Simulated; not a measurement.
# How fast states decay through WSO

Wanted: the relaxed cell of WSO, its band edges and its decay constants. It is built by putting O for part of the S in the WS2 structure of space group P-3m1, with the volume rescaled by atomic radii. The parent structure comes from the Materials Project.

Method: PBEsol DFT, plane waves, PAW files, in the first sound run; inputs show where later runs differ.

The structure was built from a prototype and need not be the compound's stable phase.

## 1. The structure

The structure is trigonal, space group P-3m1 (No. 164). The conventional cell has a = 3.013 Å, b = 3.013 Å, c = 22.406 Å, α = 90.00°, β = 90.00°, γ = 120.00°. Nearest to W lie 3 S at 2.28 Å and 3 O at 2.28 Å. Nearest to S lie 3 W at 2.28 Å. Nearest to O lie 3 W at 2.28 Å. It derives from WS2. O for part of the S in the WS2 structure of space group P-3m1. Farther neighbours and most contacts between anions are not listed.

Coordinates:

```cif
data_structure
_symmetry_space_group_name_H-M 'P 1'
_symmetry_Int_Tables_number 1
_cell_length_a 3.0134
_cell_length_b 3.0134
_cell_length_c 22.4060
_cell_angle_alpha 90.000
_cell_angle_beta 90.000
_cell_angle_gamma 120.000
_cell_volume 176.20
loop_
_atom_site_label
_atom_site_type_symbol
_atom_site_fract_x
_atom_site_fract_y
_atom_site_fract_z
_atom_site_occupancy
W1 W 0.33333 0.66667 0.63732 1
W2 W 0.66667 0.33333 0.36268 1
S3 S 0.33333 0.66667 0.29682 1
O4 O 0.66667 0.33333 0.57144 1
O5 O 0.33333 0.66667 0.42856 1
S6 S 0.66667 0.33333 0.70318 1
```

## 2. Relaxing the new crystal

The substituted atoms don't fit the parent's cell, so cell and atoms relax together. A small smearing keeps the run stable in case the gap closes on the way.

File input.yaml:

```yaml
crystal:
  lattice:
    - [3.0133790576, 0.0, 0.0]
    - [-1.5066895288, 2.6096628151, 0.0]
    - [0.0, 0.0, 22.4059951297]
  atoms:
    - { symbol: W, position: [0.3333333333, 0.6666666667, 0.63731754] }
    - { symbol: W, position: [0.6666666667, 0.3333333333, 0.36268246] }
    - { symbol: S, position: [0.3333333333, 0.6666666667, 0.29681611] }
    - { symbol: O, position: [0.6666666667, 0.3333333333, 0.57144183] }
    - { symbol: O, position: [0.3333333333, 0.6666666667, 0.42855817] }
    - { symbol: S, position: [0.6666666667, 0.3333333333, 0.70318389] }
kpoints:
  mp_grid: { grid: [8, 8, 1] }
scf:
  occupations: { method: gaussian, width: 0.03 }
hamiltonian:
  xc: pbesol
output:
  forces: true
  stress: true
relax:
  f_tol: 0.02
  max_steps: 60
  cell: {}
```

Command:

```
> dft run input.yaml --threads 2 --pin off --max-ram 4096MiB --backend cpu --events-out ev --progress --plain --runs-dir out
```

Numbers of over 12 decimals in the logs are rounded to 6 here.

The log of the run:

```text
Engine: dft, aarch64-unknown-linux-gnu
Pseudopotentials: kind: paw
Pseudopotential: W, paw, valence charge 14, recommended cutoff 420 eV (normal), W.paw
Pseudopotential: S, paw, valence charge 6, recommended cutoff 420 eV (normal), S.paw
Pseudopotential: O, paw, valence charge 6, recommended cutoff 420 eV (normal), O.paw
Functional definition: PBEsol
  exchange = pbesol_x
  correlation = pbesol_c
Crystal: 6 atoms, lattice volume = 176.199 Å³
Basis set: ecut = 420 eV, 3363 PW (Γ), exchange–correlation on 48×48×300 points (8 copies of the dense FFT grid, shifted against one another)
Bands: 32, of which v1, the nominal top of the filled ones, is band 26 counted from 1 (25 counted from 0)
Symmetry: 12 space group operations
Space group: P-3m1 (ITA 164), of the structure as read, at distance tolerance 5.6e-5 Å
k-points: 10 of 64
Non-local potential: W, projectors of the file, l = 0: 3, l = 1: 2, l = 2: 2, l = 3: 1
Non-local potential: S, projectors of the file, l = 0: 2, l = 1: 2, l = 2: 2
Non-local potential: O, projectors of the file, l = 0: 2, l = 1: 2, l = 2: 1
PAW form: soft (Blöchl's): semilocal exchange-correlation on the pseudo side does not see the compensation charge
PAW frozen core: W, regenerated for the run's functional, and the local potential with it (the file was generated under x = pbe(κ = 0.804, μ = 0.219515), c = pbe(β = 0.066725))
PAW frozen core: S, regenerated for the run's functional, and the local potential with it (the file was generated under x = pbe(κ = 0.804, μ = 0.219515), c = pbe(β = 0.066725))
PAW frozen core: O, regenerated for the run's functional, and the local potential with it (the file was generated under x = pbe(κ = 0.804, μ = 0.219515), c = pbe(β = 0.066725))
PAW one-centre angular grid: W, 590 points (default); XC on 64 Gauss nodes
PAW one-centre angular grid: S, 110 points (default); XC on 64 Gauss nodes
PAW one-centre angular grid: O, 110 points (default); XC on 64 Gauss nodes
Initial density: superposition of atomic densities (neutral atoms: chi_scale 0, normalization atom), corrected by the library's trained network
Initial wavefunctions: pseudopotential atomic-orbital guess
Functional: x = pbesol(κ = 0.804, μ = 0.123457), c = pbesol(β = 0.046)
SCF iter   1: F=—  HF=-23405.545857 eV  |F-HF|=—  |Δ(HF+E_count)|=         —  Δρ=2.16e-2  dr2=1.96e0  ethr=1.77e-3  ⟨swp⟩=8.8  Hψ=1687  notcnv=0
preconditioner: auto → none  [insulator: Δε(μ)=1.632 eV  Ē_g=8.903 eV  σ=0.030 eV  W_gap=1.00  n_scr=14 (ndim 8)  ℏωp=16.8 eV  f_vac=0.490  D(μ)=0.00/eV (n_scr^D=0)  ε∞_Penn≈4.6]
SCF iter   2: F=—  HF=-23408.392412 eV  |F-HF|=—  |Δ(HF+E_count)|=    2.85e0  Δρ=6.62e-2  dr2=2.68e1  ethr=1.77e-3  ⟨swp⟩=5.0  Hψ=865  notcnv=0  defer=20  recentre
SCF iter   3: F=—  HF=-23405.385658 eV  |F-HF|=—  |Δ(HF+E_count)|=    3.01e0  Δρ=4.51e-3  dr2=7.75e-2  ethr=1.77e-3  ⟨swp⟩=4.1  Hψ=720  notcnv=0  defer=16
SCF iter   4: F=—  HF=-23405.377634 eV  |F-HF|=—  |Δ(HF+E_count)|=   8.02e-3  Δρ=3.34e-3  dr2=2.04e-2  ethr=1.49e-4  ⟨swp⟩=2.3  Hψ=556  notcnv=0  defer=20
SCF iter   5: F=—  HF=-23405.391957 eV  |F-HF|=—  |Δ(HF+E_count)|=   1.43e-2  Δρ=4.37e-3  dr2=1.07e-1  ethr=3.93e-5  ⟨swp⟩=3.7  Hψ=669  notcnv=0  defer=20  recentre
SCF iter   6: F=—  HF=-23405.380875 eV  |F-HF|=—  |Δ(HF+E_count)|=   1.11e-2  Δρ=1.26e-3  dr2=3.13e-3  ethr=3.93e-5  ⟨swp⟩=2.2  Hψ=436  notcnv=0  defer=20
SCF iter   7: F=—  HF=-23405.381551 eV  |F-HF|=—  |Δ(HF+E_count)|=   6.75e-4  Δρ=4.88e-4  dr2=5.48e-4  ethr=6.02e-6  ⟨swp⟩=1.7  Hψ=378  notcnv=0  defer=20
SCF iter   8: F=—  HF=-23405.381597 eV  |F-HF|=—  |Δ(HF+E_count)|=   4.64e-5  Δρ=1.51e-4  dr2=9.84e-5  ethr=1.05e-6  ⟨swp⟩=2.0  Hψ=409  notcnv=0  defer=20
SCF iter   9: F=—  HF=-23405.381581 eV  |F-HF|=—  |Δ(HF+E_count)|=   1.68e-5  Δρ=3.25e-5  dr2=2.40e-6  ethr=1.89e-7  ⟨swp⟩=1.9  Hψ=426  notcnv=0  defer=20
SCF iter  10: F=—  HF=-23405.381580 eV  |F-HF|=—  |Δ(HF+E_count)|=   6.97e-7  Δρ=9.20e-6  dr2=2.78e-7  ethr=4.62e-9  ⟨swp⟩=2.7  Hψ=616  notcnv=0  defer=20
SCF iter  11: F=-23405.381580 eV  HF=-23405.381580 eV  |F-HF|=5.31e-9  |Δ(HF+E_count)|=   3.56e-8  Δρ=1.91e-6  dr2=6.45e-9  ethr=1.92e-10  ⟨swp⟩=5.6  Hψ=1311  notcnv=0
SCF 1 converged in 11 iterations: F = -23405.381580 eV  dr2 = 6.45e-9
  greatest PAW one-centre occupation: 1.000 electrons in one spin orbital (limit 2), on the W atom at site 1 (counted from 0), in its partial waves of l = 0
relax step   1: F+E_penalty+E_count = -23405.38157978 eV  Δ(F+E_penalty+E_count) = +0.000e0 eV  max|allowed force component| = 7.908e0 eV/Å  Δτ_max = 0.0000 Å  P = -3.199 GPa  Ω = 176.199 Å³  (11 SCF iters, dr2 threshold 1.00e-7 eV, accepted)
Crystal: 6 atoms, lattice volume = 171.910 Å³
Basis set: ecut = 420 eV, 3253 PW (Γ), exchange–correlation on 48×48×300 points (8 copies of the dense FFT grid, shifted against one another)
Initial density: handed on by an earlier stage of this run
Initial wavefunctions: those handed on with the density
iter 1 solved again at ethr=2.63e-3 eV; its pass at ethr=3.10e-3 eV (dr2=1.37e0 eV) is discarded
SCF iter   1: F=—  HF=-23407.952980 eV  |F-HF|=—  |Δ(HF+E_count)|=         —  Δρ=3.32e-2  dr2=1.38e0  ethr=2.63e-3  ⟨swp⟩=1.0  Hψ=2095  notcnv=0
preconditioner: auto → none  [insulator: Δε(μ)=1.331 eV  Ē_g=9.998 eV  σ=0.030 eV  W_gap=1.00  n_scr=14 (ndim 8)  ℏωp=17.0 eV  f_vac=0.492  D(μ)=0.00/eV (n_scr^D=0)  ε∞_Penn≈3.9]
SCF iter   2: F=—  HF=-23407.720881 eV  |F-HF|=—  |Δ(HF+E_count)|=   2.32e-1  Δρ=2.04e-2  dr2=1.46e0  ethr=2.63e-3  ⟨swp⟩=4.9  Hψ=733  notcnv=0  defer=4
SCF iter   3: F=—  HF=-23407.745663 eV  |F-HF|=—  |Δ(HF+E_count)|=   2.48e-2  Δρ=1.51e-2  dr2=2.12e0  ethr=2.63e-3  ⟨swp⟩=5.2  Hψ=720  notcnv=0  defer=19
SCF iter   4: F=—  HF=-23407.555534 eV  |F-HF|=—  |Δ(HF+E_count)|=   1.90e-1  Δρ=7.94e-3  dr2=2.19e-1  ethr=2.63e-3  ⟨swp⟩=2.9  Hψ=475  notcnv=0  defer=18
SCF iter   5: F=—  HF=-23407.531322 eV  |F-HF|=—  |Δ(HF+E_count)|=   2.42e-2  Δρ=3.43e-3  dr2=1.76e-2  ethr=4.22e-4  ⟨swp⟩=2.9  Hψ=460  notcnv=0  defer=18
SCF iter   6: F=—  HF=-23407.531550 eV  |F-HF|=—  |Δ(HF+E_count)|=   2.28e-4  Δρ=8.21e-4  dr2=9.53e-4  ethr=3.38e-5  ⟨swp⟩=2.3  Hψ=497  notcnv=0  defer=18
SCF iter   7: F=—  HF=-23407.531633 eV  |F-HF|=—  |Δ(HF+E_count)|=   8.32e-5  Δρ=1.72e-4  dr2=4.32e-5  ethr=1.83e-6  ⟨swp⟩=2.5  Hψ=576  notcnv=0  defer=18
SCF iter   8: F=—  HF=-23407.531606 eV  |F-HF|=—  |Δ(HF+E_count)|=   2.74e-5  Δρ=7.28e-5  dr2=1.66e-5  ethr=8.31e-8  ⟨swp⟩=2.4  Hψ=562  notcnv=0  defer=18
SCF iter   9: F=—  HF=-23407.531603 eV  |F-HF|=—  |Δ(HF+E_count)|=   3.36e-6  Δρ=2.67e-5  dr2=1.72e-6  ethr=3.20e-8  ⟨swp⟩=2.4  Hψ=457  notcnv=0  defer=18
[...]
SCF iter   7: F=—  HF=-23407.666304 eV  |F-HF|=—  |Δ(HF+E_count)|=   4.39e-5  Δρ=8.20e-5  dr2=4.30e-6  ethr=1.54e-7  ⟨swp⟩=2.4  Hψ=598  notcnv=0  defer=20
SCF iter   8: F=-23407.666303 eV  HF=-23407.666304 eV  |F-HF|=2.01e-7  |Δ(HF+E_count)|=   2.73e-7  Δρ=1.53e-5  dr2=3.74e-7  ethr=1.15e-9  ⟨swp⟩=4.6  Hψ=1614  notcnv=0
SCF 3 converged in 8 iterations: F = -23407.666303 eV  dr2 = 3.74e-7
relax step   3: F+E_penalty+E_count = -23407.66630346 eV  Δ(F+E_penalty+E_count) = -1.347e-1 eV  max|allowed force component| = 4.509e-1 eV/Å  Δτ_max = 0.1257 Å  P = -0.373 GPa  Ω = 163.780 Å³  energy of the carried Pulay correction = +1.307e-2 eV  (8 SCF iters, dr2 threshold 6.00e-7 eV, accepted)
[... from here on, the SCF cycles and remarks between the steps are left out ...]
relax step   4: F+E_penalty+E_count = -23407.67802994 eV  Δ(F+E_penalty+E_count) = -1.173e-2 eV  max|allowed force component| = 5.229e-2 eV/Å  Δτ_max = 0.0315 Å  P = -0.213 GPa  Ω = 165.615 Å³  energy of the carried Pulay correction = +1.108e-2 eV  (7 SCF iters, dr2 threshold 6.00e-7 eV, accepted)
relax step   5: F+E_penalty+E_count = -23407.67862312 eV  Δ(F+E_penalty+E_count) = -5.932e-4 eV  max|allowed force component| = 3.262e-2 eV/Å  Δτ_max = 0.0225 Å  P = +0.109 GPa  Ω = 165.623 Å³  energy of the carried Pulay correction = +1.107e-2 eV  (7 SCF iters, dr2 threshold 1.72e-7 eV, accepted)
relax step   6: F+E_penalty+E_count = -23407.67862223 eV  Δ(F+E_penalty+E_count) = +8.869e-7 eV  max|allowed force component| = 3.081e-2 eV/Å  Δτ_max = 0.0261 Å  P = +0.103 GPa  Ω = 166.007 Å³  energy of the carried Pulay correction = +1.066e-2 eV  (8 SCF iters, dr2 threshold 6.65e-8 eV, accepted)
relax step   7: F+E_penalty+E_count = -23407.67796224 eV  Δ(F+E_penalty+E_count) = +6.600e-4 eV  max|allowed force component| = 1.652e-2 eV/Å  Δτ_max = 0.1969 Å  P = +0.058 GPa  Ω = 168.937 Å³  energy of the carried Pulay correction = +7.531e-3 eV  (9 SCF iters, dr2 threshold 5.93e-8 eV, accepted)
relax step   8: F+E_penalty+E_count = -23407.67473274 eV  Δ(F+E_penalty+E_count) = +3.229e-3 eV  max|allowed force component| = 2.453e-2 eV/Å  Δτ_max = 0.1651 Å  P = +0.072 GPa  Ω = 171.696 Å³  energy of the carried Pulay correction = +4.633e-3 eV  (9 SCF iters, dr2 threshold 3.36e-8 eV, rejected (line search))
relax step   9: F+E_penalty+E_count = -23407.67680932 eV  Δ(F+E_penalty+E_count) = +1.153e-3 eV  max|allowed force component| = 2.096e-3 eV/Å  Δτ_max = 0.0632 Å  P = -0.002 GPa  Ω = 170.480 Å³  energy of the carried Pulay correction = +5.904e-3 eV  (11 SCF iters, accepted)
relax step  10: F+E_penalty+E_count = -23407.67540499 eV  Δ(F+E_penalty+E_count) = +1.404e-3 eV  max|allowed force component| = 3.492e-3 eV/Å  Δτ_max = 0.0536 Å  P = +0.022 GPa  Ω = 171.981 Å³  energy of the carried Pulay correction = +4.336e-3 eV  (12 SCF iters, accepted)
Basis set: ecut = 420 eV, 3279 PW (Γ), exchange–correlation on 40×40×320 points (8 copies of the dense FFT grid, shifted against one another)
Initial wavefunctions: pseudopotential atomic-orbital guess (no wavefunctions were taken with the density)
iter 1 solved again at ethr=4.10e-7 eV; its pass at ethr=3.10e-3 eV (dr2=2.13e-4 eV) is discarded
SCF iter   1: F=—  HF=-23407.671821 eV  |F-HF|=—  |Δ(HF+E_count)|=         —  Δρ=1.04e-4  dr2=2.76e-6  ethr=4.10e-7  ⟨swp⟩=4.0  Hψ=2794  notcnv=0
preconditioner: auto → none  [insulator: Δε(μ)=1.617 eV  Ē_g=9.866 eV  σ=0.030 eV  W_gap=1.00  n_scr=14 (ndim 8)  ℏωp=17.0 eV  f_vac=0.490  D(μ)=0.00/eV (n_scr^D=0)  ε∞_Penn≈4.0]
SCF iter   2: F=—  HF=-23407.671892 eV  |F-HF|=—  |Δ(HF+E_count)|=   7.04e-5  Δρ=5.57e-5  dr2=4.11e-6  ethr=5.31e-9  ⟨swp⟩=3.4  Hψ=739  notcnv=0
SCF iter   3: F=—  HF=-23407.671904 eV  |F-HF|=—  |Δ(HF+E_count)|=   1.28e-5  Δρ=5.24e-5  dr2=1.60e-5  ethr=5.31e-9  ⟨swp⟩=2.6  Hψ=573  notcnv=0  recentre
SCF iter   4: F=—  HF=-23407.671908 eV  |F-HF|=—  |Δ(HF+E_count)|=   3.81e-6  Δρ=2.06e-5  dr2=1.98e-6  ethr=5.31e-9  ⟨swp⟩=2.7  Hψ=573  notcnv=0
SCF iter   5: F=—  HF=-23407.671911 eV  |F-HF|=—  |Δ(HF+E_count)|=   3.25e-6  Δρ=6.21e-6  dr2=2.29e-8  ethr=3.80e-9  ⟨swp⟩=2.1  Hψ=378  notcnv=0
SCF iter   6: F=—  HF=-23407.671912 eV  |F-HF|=—  |Δ(HF+E_count)|=   9.35e-7  Δρ=2.18e-6  dr2=2.60e-9  ethr=4.39e-11  ⟨swp⟩=3.5  Hψ=663  notcnv=0
SCF iter   7: F=—  HF=-23407.671912 eV  |F-HF|=—  |Δ(HF+E_count)|=   1.15e-7  Δρ=5.17e-7  dr2=3.44e-10  ethr=5.00e-12  ⟨swp⟩=2.2  Hψ=515  notcnv=0
SCF iter   8: F=-23407.671913 eV  HF=-23407.671913 eV  |F-HF|=5.09e-11  |Δ(HF+E_count)|=   1.84e-8  Δρ=1.27e-7  dr2=2.64e-11  ethr=1.00e-12  ⟨swp⟩=4.7  Hψ=1543  notcnv=0
SCF 11 converged in 8 iterations: F = -23407.671913 eV  dr2 = 2.64e-11
relax step  11: F+E_penalty+E_count = -23407.67191251 eV  Δ(F+E_penalty+E_count) = +3.492e-3 eV  max|allowed force component| = 3.202e-3 eV/Å  Δτ_max = 0.0000 Å  P = -0.015 GPa  Ω = 171.981 Å³  stress off target by 3.69e-2 GPa  SCF on the basis re-selected at this cell (its energy is not comparable with the rows above)  (8 SCF iters)
basis re-selected at this cell: Δ(F+E_penalty+E_count) = +3.492e-3 eV, ΔP = -0.037 GPa vs the last step (what re-selecting the basis moved, of the pressure what is left beyond the Pulay correction that the steps carried, after the strain that the cell walked since its last selection, with what the two solves' SCF thresholds leave and, on support functions, any second-order correction that the steps lacked; it is no measure of the basis error at this ecutwfc). The dense FFT grid was sized anew with the basis: this SCF ran on 20×20×160 points, the steps before it on 24×24×150, so part of this shift can come from that change (see relax.cell in the input reference). [rest of the remark cut]
SCF converged after 8 iterations
Free energy (F): -23407.671913 eV
Harris-Foulkes:  -23407.671913 eV  (|F-HF|=5.09e-11)
Internal energy: -23407.671913 eV  (E = F + TS)
E sigma→0 (E₀):  -23407.671913 eV
Fermi energy:    4.766608 eV
--- Per-component energies (eV) ---
  E_band       = -825.774608
  E_kinetic    = 1468.245873
  E_local      = -39974.002361  (includes V_loc(G=0)·N_el)
  E_nonlocal   = 158.488854
  E_hartree    = 19348.544792
  E_xc         = -869.970623
  E_vxc        = -840.905598  (∫ρ·V_xc dr)
  E_paw        = -18344.192563  (= ΣΔE_a)
  E_vpaw       = -334.696299  (= ΣTr[D̂ρ^β])
  E_aug_tail   = 0.004758  (compensation charges beyond the density's cutoff)
  E_ewald      = 14804.571299
  E_core_change = 0.638059  (= ΣΔE_core)
  E_smearing   = -0.000000  (= −TS)
  E_closure    = -0.000000  (closes the sum)
  Σ components = -23407.671913   (vs F -23407.671913, Δ=0.00e0)
--- Forces (eV/Å), atoms counted from 1 ---
  atom   1  W     -0.00000000    -0.00000000     0.00280737
  atom   2  W      0.00000000     0.00000000    -0.00280737
  atom   3  S      0.00000000    -0.00000000    -0.00320173
  atom   4  O      0.00000000    -0.00000000    -0.00299573
  atom   5  O     -0.00000000     0.00000000     0.00299573
  atom   6  S     -0.00000000     0.00000000     0.00320173
  max |Σ_I F_I| component: 5.78e-19 eV/Å
--- Stress (GPa, compression-positive) ---
       -0.036858      -0.000000       0.000000
        0.000000      -0.036858       0.000000
        0.000000       0.000000       0.029406
  P = ⅓ Tr σ = -0.0148 GPa (-0.148 kbar)
--- Relaxed structure (10 steps of the walk, 9 accepted, 1 SCFs on fresh bases) ---
  F+E_penalty+E_count = -23407.67191251 eV   max|allowed force component| = 3.202e-3 eV/Å   (the final SCF, on the basis selected at the relaxed cell)
  cell:  # Å, volume = 171.9807 Å³
    - [2.973020, 0, 0]
    - [-1.486510, 2.574711, 0]
    - [0, 0, 22.467431]
  atoms:
    - { symbol: W, position: [0.333333, 0.666667, 0.615382] }
    - { symbol: W, position: [0.666667, 0.333333, 0.384618] }
    - { symbol: S, position: [0.333333, 0.666667, 0.312127] }
    - { symbol: O, position: [0.666667, 0.333333, 0.563892] }
    - { symbol: O, position: [0.333333, 0.666667, 0.436108] }
    - { symbol: S, position: [0.666667, 0.333333, 0.687873] }
```

Run time: 19 s. Hardware: 2 threads of Arm Neoverse V2, shared host; peak memory 0.45 GiB; 36 s of CPU time.

Step by step:

| step | energy less that of the first step (eV) | largest force component (eV/Å) | pressure (GPa) | volume (Å³) |
| --- | --- | --- | --- | --- |
| 1 | 0.0000 | 7.9077 | -3.20 | 176.20 |
| 2 | -2.1500 | 1.6208 | 0.62 | 171.91 |
| 3 | -2.2847 | 0.4509 | -0.37 | 163.78 |
| 4 | -2.2964 | 0.0523 | -0.21 | 165.61 |
| 5 | -2.2970 | 0.0326 | 0.11 | 165.62 |
| 6 | -2.2970 | 0.0308 | 0.10 | 166.01 |
| 7 | -2.2964 | 0.0165 | 0.06 | 168.94 |
| 8 | -2.2932 | 0.0245 | 0.07 | 171.70 |
| 9 | -2.2952 | 0.0021 | 0.00 | 170.48 |
| 10 | -2.2938 | 0.0035 | 0.02 | 171.98 |
| 11* | -2.2903 | 0.0032 | -0.01 | 171.98 |

Relaxation steps marked * repeat the geometry before them on a plane-wave basis chosen anew for their cell, so energy and pressure can jump there. Relaxation step 8 was tried and not accepted.

Forces are held to the 12 operations that the run works with; a distortion that breaks them can't arise in this run.

| conventional cell, symmetrised | before | after | change |
| --- | --- | --- | --- |
| a (Å) | 3.013 | 2.973 | -1.3 % |
| b (Å) | 3.013 | 2.973 | -1.3 % |

The atoms that moved most (Å, along periodic axes as changes of fractional coordinates times the final cell, across vacuum about the mean position):

| atom | dx | dy | dz | length |
| --- | --- | --- | --- | --- |
| W1 | 0.000 | 0.000 | -0.484 | 0.484 |
| W2 | 0.000 | 0.000 | 0.484 | 0.484 |
| S6 | 0.000 | 0.000 | -0.332 | 0.332 |
| S3 | 0.000 | 0.000 | 0.332 | 0.332 |
| O5 | 0.000 | 0.000 | 0.165 | 0.165 |
| O4 | 0.000 | 0.000 | -0.165 | 0.165 |

Final coordinates:

```xyz
6
Lattice="2.9730 0.0000 0.0000 -1.4865 2.5747 0.0000 0.0000 0.0000 22.4674" Properties=species:S:1:pos:R:3
W     0.0000    1.7165   13.8261
W     1.4865    0.8582    8.6414
S     0.0000    1.7165    7.0127
O     1.4865    0.8582   12.6692
O     0.0000    1.7165    9.7982
S     1.4865    0.8582   15.4547
```

Numbers from this step:

```
free energy  : -23407.6719 eV
Fermi energy : 4.767 eV
pressure     : -0.01477 GPa
```

The largest force component on a free atom ends at 0.0032 eV/Å.

(Part 1 of 3 ends here.)

[Logs are printed without paths, hosts, clocks, repeated set-up lines and the standing remarks that a program may print on its own settings, such as how far it seeks lower states.]

[Hosts, paths, dates, database ids (printed as entryN), source tags and the programs' standing remarks are cut or masked in the printed files.]
